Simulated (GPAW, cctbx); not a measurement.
# ZrC under hydrostatic strain (PBE): the mean inner potential

Strain changes the phase that electron holography measures. Question: does V₀ of ZrC scale with the atom density n, as it must for free atoms?

ZrC (Fm-3m, 8 atoms in the cube) is run at 7 fixed lattice constants; settings at the smallest: PBE, 600 eV, 11×11×11 k-points, Fermi–Dirac width 0.1 eV. All densities: GPAW, PBE, all-electron density rebuilt from PAW, static atoms, no spin–orbit coupling; “free” means superposed spherical PBE atoms. V₀ of the crystal comes from an unrelaxed slab of 16 atoms, normal [001] (PBE, 500 eV, 4×4×1 k-points, Fermi–Dirac width 0.1 eV).

```
 a (Å)  n (atoms per 100 Å³)  V₀ free (V)  V₀ crystal (V)
4.5216                 8.654        29.47           22.34
4.6535                 7.939        27.03           20.75
4.7100                 7.656        26.07           20.06
4.7712                 7.366        25.08           19.40
4.8325                 7.089        24.14           18.76
4.8984                 6.807        23.18           18.10
```

**Problem.** Fit V₀ of the crystal against n and predict it at a = 4.5922 Å.

Take x = n − 7.7. Least squares by hand for V₀ = A + B·x, n = 6: Σx = -0.6890, Σy = 119.410, Σx² = 2.25150, Σxy = -8.716. B = (nΣxy − ΣxΣy)/(nΣx² − (Σx)²) = 2.300, A = (Σy − BΣx)/n = 20.166. Residuals: -0.02, +0.03, 0.00, 0.00, 0.00, -0.01 V.

At x = 0.561 the line gives 21.46 V.

The withheld run gives 21.47 V: the line misses by -0.02 V, on a range of 4.25 V across the series. Its full row: a (Å) 4.5922, n (atoms per 100 Å³) 8.261, V₀ free (V) 28.13, V₀ crystal (V) 21.47.

Free atoms give V₀ ∝ n exactly (3.405 V per unit of n). The crystal follows n^0.88, more slowly: compression draws the valence density in, which takes back part of the gain. Bonding and surfaces lower V₀ by 22 % at the largest cell and 24 % at the smallest. The slab's surface dipoles are part of these values.

Wall times in the study that this comes from, which may hold more runs than are used here (ZrC), on shared hosts:

| program | run | level | atoms | k-mesh | cutoff | hardware | runs | wall time |
| --- | --- | --- | --- | --- | --- | --- | --- | --- |
| GPAW | SCF and density | PBE | 2 | 11×11×11 | 600 eV | 4 MPI ranks of Arm Neoverse N1 | 6 | 13 to 25 s each |
| cctbx | structure factors | – | – | – | – | 1 thread of Arm Neoverse N1 | 7 | 0.44 to 1.3 s each |
| GPAW | slab of the crystal | PBE | – | 4×4×1 | 500 eV | 4 MPI ranks of Arm Neoverse N1 | 7 | 2.1 to 3.5 min each |
| GPAW | SCF and density | PBE | 2 | 10×10×10 | 600 eV | 4 MPI ranks of Arm Neoverse N1 | 1 | 13 s |

Each time is that of one step. Some steps read the files of earlier runs, which need not all be listed here.

[Logs are printed without paths, hosts, clocks, repeated set-up lines and the standing remarks that a program may print on its own settings, such as how far it seeks lower states.]
